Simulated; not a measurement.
# Current across vacuum gaps: Re(0001) / 4.0 Å vacuum / Re(0001) and others, part 2 of 2

Wanted: the decay constant and apparent barrier from a series of gaps about Re(0001) / 4.0 Å vacuum / Re(0001).

unnamed code; plane-wave DFT, PBE, PAW files; density and current solved under bias between two reservoirs (Landauer), atoms on ideal sites; PAW set soft_1.

So far. Step 2 (Gap of 4.0 Å): I/V at 0.4 V is 0.1395 G0 per cell.

### Step 3. The sweep at 5.5 Å, gap 5.5 A, plane to plane

The electrodes are moved to 5.5 Å; the physical settings stay.

The cell differs from the one that the last finished run ended in (c 62.582 → 64.082 Å).

input.yaml

```yaml
crystal:
  lattice:
    - [2.7608, 0.0, 0.0]
    - [-1.3804, 2.3909229348, 0.0]
    - [0.0, 0.0, 64.082]
  atoms:
    - { symbol: Re, position: [0.3333333333, 0.6666666667, 0.1092350426] }
    - { symbol: Re, position: [0.6666666667, 0.3333333333, 0.1440201617] }
    - { symbol: Re, position: [0.3333333333, 0.6666666667, 0.1788052807] }
    - { symbol: Re, position: [0.6666666667, 0.3333333333, 0.2135903998] }
    - { symbol: Re, position: [0.3333333333, 0.6666666667, 0.2483755189] }
    - { symbol: Re, position: [0.6666666667, 0.3333333333, 0.2831606379] }
    - { symbol: Re, position: [0.3333333333, 0.6666666667, 0.317945757] }
    - { symbol: Re, position: [0.6666666667, 0.3333333333, 0.3527308761] }
    - { symbol: Re, position: [0.3333333333, 0.6666666667, 0.3875159951] }
    - { symbol: Re, position: [0.6666666667, 0.3333333333, 0.4223011142] }
    - { symbol: Re, position: [0.3333333333, 0.6666666667, 0.4570862333] }
    - { symbol: Re, position: [0.3333333333, 0.6666666667, 0.5429137667] }
    - { symbol: Re, position: [0.6666666667, 0.3333333333, 0.5776988858] }
    - { symbol: Re, position: [0.3333333333, 0.6666666667, 0.6124840049] }
    - { symbol: Re, position: [0.6666666667, 0.3333333333, 0.6472691239] }
    - { symbol: Re, position: [0.3333333333, 0.6666666667, 0.682054243] }
    - { symbol: Re, position: [0.6666666667, 0.3333333333, 0.7168393621] }
    - { symbol: Re, position: [0.3333333333, 0.6666666667, 0.7516244811] }
    - { symbol: Re, position: [0.6666666667, 0.3333333333, 0.7864096002] }
    - { symbol: Re, position: [0.3333333333, 0.6666666667, 0.8211947193] }
    - { symbol: Re, position: [0.6666666667, 0.3333333333, 0.8559798383] }
    - { symbol: Re, position: [0.3333333333, 0.6666666667, 0.8907649574] }
kpoints:
  mp_grid: { grid: [8, 8, 1] }
hamiltonian:
  xc: pbe
  pseudopotentials: { kind: paw, paw: { folder: soft_1 } }
scf:
  occupations: { method: fermi_dirac, width: 0.1 }
  max_iter: 80
output:
  current_voltage:
    leads: [[4, 6], [15, 17]]
    bias: [0.4, 0.8]
    kmesh: [18, 18]
    de: 0.036
    electrode_ends: [10, 11]
  write_potential: true
  write_density: true
  volumetric_format: npy
```

Launch:

```bash
$ dft run input.yaml --threads 4 --pin off --max-ram 15360MiB --backend cpu --events-out ev --progress --plain --runs-dir out
```

Numbers of over 12 decimals in the logs are rounded to 6 here.

Log:

```text
[...]
Crystal: 22 atoms, lattice volume = 422.996 Å³
Basis set: ecut = 420 eV, 8261 PW (Γ)
Bands: 198, of which v1, the nominal top of the filled ones, is band 165 counted from 1 (164 counted from 0)
Symmetry: 12 space group operations
[...]
k-points: 10 of 64 (time reversal used)
[...]
SCF iter   1: F=—  HF=-239127.006306 eV  |F-HF|=—  |Δ(HF+E_count)|=         —  Δρ=5.84e-2  dr2=2.29e2  ethr=3.10e-3  ⟨swp⟩=7.6  Hψ=8357  notcnv=0  defer=6
[...]
SCF iter  11: F=-239120.031873 eV  HF=-239120.031873 eV  |F-HF|=3.93e-8  |Δ(HF+E_count)|=   6.19e-8  Δρ=2.22e-6  dr2=5.94e-8  ethr=3.03e-11  ⟨swp⟩=8.9  Hψ=5927  notcnv=0
SCF 1 converged in 11 iterations: F = -239120.031873 eV  dr2 = 5.94e-8
[...]
bias +0 V, iteration  1: dr2 2.28e-1 eV, mean Fermi level 17.3283 eV
bias +0 V, iteration  2: dr2 1.80e-3 eV, mean Fermi level 17.3284 eV
bias +0 V, iteration  3: dr2 8.76e-4 eV, mean Fermi level 17.3290 eV
bias +0 V, iteration  4: dr2 3.24e-5 eV, mean Fermi level 17.3292 eV
bias +0 V, iteration  5: dr2 1.71e-6 eV, mean Fermi level 17.3295 eV
bias +0 V, iteration  6: dr2 9.88e-8 eV, mean Fermi level 17.3295 eV
bias +0.4 V, iteration  1: dr2 3.50e2 eV, mean Fermi level 17.3358 eV
bias +0.4 V, iteration  2: dr2 5.58e1 eV, mean Fermi level 17.3281 eV
bias +0.4 V, iteration  3: dr2 1.00e-1 eV, mean Fermi level 17.3294 eV
bias +0.4 V, iteration  4: dr2 4.68e-3 eV, mean Fermi level 17.3290 eV
bias +0.4 V, iteration  5: dr2 2.33e-4 eV, mean Fermi level 17.3291 eV
bias +0.4 V, iteration  6: dr2 1.90e-5 eV, mean Fermi level 17.3291 eV
bias +0.4 V, iteration  7: dr2 2.48e-6 eV, mean Fermi level 17.3291 eV
bias +0.4 V, iteration  8: dr2 8.81e-8 eV, mean Fermi level 17.3291 eV
bias +0.8 V, iteration  1: dr2 1.02e0 eV, mean Fermi level 17.3333 eV
bias +0.8 V, iteration  2: dr2 4.29e-2 eV, mean Fermi level 17.3337 eV
bias +0.8 V, iteration  3: dr2 1.04e-2 eV, mean Fermi level 17.3340 eV
bias +0.8 V, iteration  4: dr2 1.00e-4 eV, mean Fermi level 17.3339 eV
bias +0.8 V, iteration  5: dr2 1.38e-5 eV, mean Fermi level 17.3339 eV
bias +0.8 V, iteration  6: dr2 2.51e-5 eV, mean Fermi level 17.3339 eV
bias +0.8 V, iteration  7: dr2 3.83e-7 eV, mean Fermi level 17.3340 eV
bias +0.8 V, iteration  8: dr2 6.99e-8 eV, mean Fermi level 17.3340 eV
transmission: 160 of 1591 steps passed
transmission: 319 of 1591 steps passed
[...]
transmission: 1591 of 1591 steps passed
[...]
SCF converged after 11 iterations
Free energy (F): -239120.031873 eV
[...]
Internal energy: -239119.348701 eV  (E = F + TS)
E sigma→0 (E₀):  -239119.690287 eV
Entropy (-TS):   -0.683172 eV (-31.053 meV/atom)
Fermi energy:    17.321538 eV
[...]
--- Band table (eV; the first three rows and the last of 10) ---
  k-point 0: bands = [... 161 lower, 16.2492, 16.2897, 16.3928, 16.3928, 16.3929, 16.3929, 16.4349, 16.5286, ... 29 higher]
  k-point 1: bands = [... 161 lower, 16.3854, 16.3854, 16.4250, 16.5188, 16.5429, 16.5429, 16.5534, 16.6579, ... 29 higher]
  k-point 2: bands = [... 161 lower, 16.6735, 16.9266, 16.9266, 17.2047, 17.2047, 17.5009, 17.5009, 17.6095, ... 29 higher]
  k-point 9: bands = [... 161 lower, 17.1741, 17.2702, 17.2710, 17.4737, 17.4748, 17.8528, 17.8547, 18.4451, ... 29 higher]
--- Current–voltage curve ---
[...]
electrodes : end at 29.29 and 34.79 Å
  density    : 298 bands, filled at a thermal energy of 1.000e-1 eV; current at 300 K
[...]
At 0 V the conductance is 2.4858e-6 S, 3.7658e13 S/m².
```

It took 8.5 min on 4 threads of Arm Neoverse V1, shared host; peak memory 3.1 GiB.

This step gave:

- free energy: -239120.0319 eV
- energy at zero smearing: -239119.6903 eV
- Fermi energy: 17.32 eV
- conductance at 0 V: 3.77e13 S/m²
- conductance at 0 V per cell: 0.03208 G₀
- current at 0.4 V: 1.00e-6 A
- voltage drop at 0.4 V: 0.3739 V
- current at 0.8 V: 1.97e-6 A
- voltage drop at 0.8 V: 0.7736 V
- I/V at the lowest positive bias, per cell: 0.03226 G₀

Cell area 6.601 Å². Current through one cell, I against bias:

```csv
bias (V),"current through one cell, I (μA)"
0.000,0
0.400,1.000
0.800,1.97
```

Curves for up to five of the biases; the window between the two Fermi levels is ±V/2. Table of transmission per spin, zone mean by energy, zero at the mean Fermi level; read off at these points:

```
energy (eV)     0 V   0.4 V   0.8 V
     -0.684       -       -  0.0363
     -0.648       -       -  0.0494
     -0.612       -       -  0.0248
     -0.576       -       -  0.0187
     -0.540       -       -  0.0206
     -0.504       -       -  0.0302
     -0.468       -  0.0304  0.0407
     -0.432       -  0.0306  0.0156
     -0.396       -  0.0248  0.0161
     -0.360       -  0.0390  0.0183
     -0.324       -  0.0508  0.0328
     -0.288  0.0786  0.0556  0.0565
     -0.252  0.0817  0.0487  0.0387
     -0.216  0.0846  0.0191  0.0387
     -0.180  0.0740  0.0280  0.0380
     -0.144  0.0972  0.0367  0.0475
     -0.108  0.0639  0.0366  0.0646
     -0.072  0.0445  0.0335  0.0593
     -0.036  0.0247  0.0282  0.0513
      0.000  0.0254  0.0255  0.0396
      0.036  0.0337  0.0271  0.0320
      0.072  0.0330  0.0370  0.0270
      0.108  0.0327  0.0814  0.0212
      0.144  0.0370  0.0248  0.0200
      0.180  0.0700  0.0231  0.0172
      0.216  0.0493  0.0194  0.0195
      0.252  0.0556  0.0203  0.0187
      0.288  0.1000  0.0209  0.0240
      0.324       -  0.0222  0.0152
      0.360       -  0.0280  0.0117
      0.396       -  0.0375  0.0129
      0.432       -  0.0232  0.0150
      0.468       -  0.0280  0.0171
      0.504       -       -  0.0191
      0.540       -       -  0.0195
      0.576       -       -  0.0232
      0.612       -       -  0.0428
      0.648       -       -  0.0344
      0.684       -       -  0.0293
```

The open channels of the leads at 0 V, zone mean by energy, zero at the Fermi level:

```csv
energy (eV),channels left,channels right
-0.288,1.38,1.38
-0.252,1.33,1.33
-0.216,1.49,1.49
-0.180,1.41,1.41
-0.144,1.41,1.41
-0.108,1.30,1.30
-0.072,1.32,1.32
-0.036,1.28,1.28
0.000,1.33,1.33
0.036,1.33,1.33
0.072,1.31,1.31
0.108,1.30,1.30
0.144,1.30,1.30
0.180,1.33,1.33
0.216,1.38,1.38
0.252,1.32,1.32
0.288,1.36,1.36
```

Hartree potential energy less that at 0 V, planar mean against z:

```
z (Å)  0.4 V (eV)  0.8 V (eV)
  0.0    -0.00155      0.0027
  2.5      0.0958       0.198
  5.0       0.186       0.378
  7.5       0.199       0.404
 10.0       0.200       0.404
 12.5       0.199       0.403
 15.0       0.197       0.402
 17.5       0.192       0.396
 20.0       0.192       0.395
 22.5       0.183       0.382
 25.0       0.188       0.383
 27.5       0.181       0.375
 30.0       0.183       0.363
 32.5     -0.0646      -0.173
 35.0      -0.178      -0.383
 37.5      -0.173      -0.380
 40.0      -0.186      -0.381
 42.5      -0.183      -0.379
 45.0      -0.193      -0.386
 47.5      -0.195      -0.389
 50.0      -0.199      -0.394
 52.5      -0.200      -0.395
 55.0      -0.200      -0.395
 57.5      -0.201      -0.396
 60.0      -0.158      -0.313
 62.5     -0.0631      -0.121
```

I/V at 0.4 V is 0.03226 G0 per cell, against 0.1395 at 4 Å.

By hand for the two widest gaps: β = ln(0.140/0.0323) / (5.5 − 4) Å = 0.976 Å⁻¹, and ħ²β²/8m = 0.9525 eV Å² × β² = 0.908 eV.

### Step 4. Differences of the sweep at 4.0 Å

This step: plane-wave DFT, PBE, PAW files; density and current solved under bias between two reservoirs (Landauer), differences of the sweep; PAW set soft_1.

dI/dV by differences against bias:

```csv
bias (V),dI/dV by differences (G0 a cell)
0.200,0.140
0.600,0.134
```

### Step 5. Differences of the sweep at 5.5 Å

dI/dV by differences against bias:

| bias (V) | dI/dV by differences (G0 a cell) |
| --- | --- |
| 0.200 | 0.0323 |
| 0.600 | 0.0313 |

### Step 6. The decay with the gap

This step: plane-wave DFT, PBE, PAW files; density and current solved under bias between two reservoirs (Landauer), atoms on ideal sites; fit of ln against the gap; PAW set soft_1.

Table of conductance at 0 V by gap:

```
gap (Å)  conductance at 0 V (S/m²)
  4.000                     2.0e14
  5.500                     3.8e13
```

Table of current at 0.8 V by gap:

```
gap (Å)  current at 0.8 V (μA)
  4.000                   8.49
  5.500                   1.97
```

### Step 7. Summary of results

| Quantity | Value |
| --- | --- |
| I/V at 0.4 V, gap 4 Å | 0.1395 G0 per cell |
| I/V at 0.4 V, gap 5.5 Å | 0.03226 G0 per cell |
| decay constant β between the two widest gaps | 0.976 Å⁻¹ |
| apparent barrier ħ²β²/8m from the widest gaps | 0.908 eV |

**Reading.** Between the two widest gaps the current (at 0.4 V) falls by a factor of 2.7 per ångström (β = 0.98 Å⁻¹), an apparent barrier of 0.91 eV. The gaps are counted from plane to plane of nuclei. That is far under a work function; overlap of the surface potentials can't be assumed to explain it, and resonant states of the two faces may carry the current. At 0.8 V the share of the bias that falls between the cuts in the two leads rises from 88 % at 4 Å to 96.7 % at 5.5 Å. On every other k-point the current at 4 Å differs by up to 41 % (at 0.4 V), so the mesh isn't converged. Spin-orbit coupling is left out, which matters for Re.

[Logs are printed without paths, hosts, clocks, repeated set-up lines and the standing remarks that a program may print on its own settings, such as how far it seeks lower states.]

[Hosts, paths, dates, database ids (printed as entryN), source tags and the programs' standing remarks are cut or masked in the printed files.]
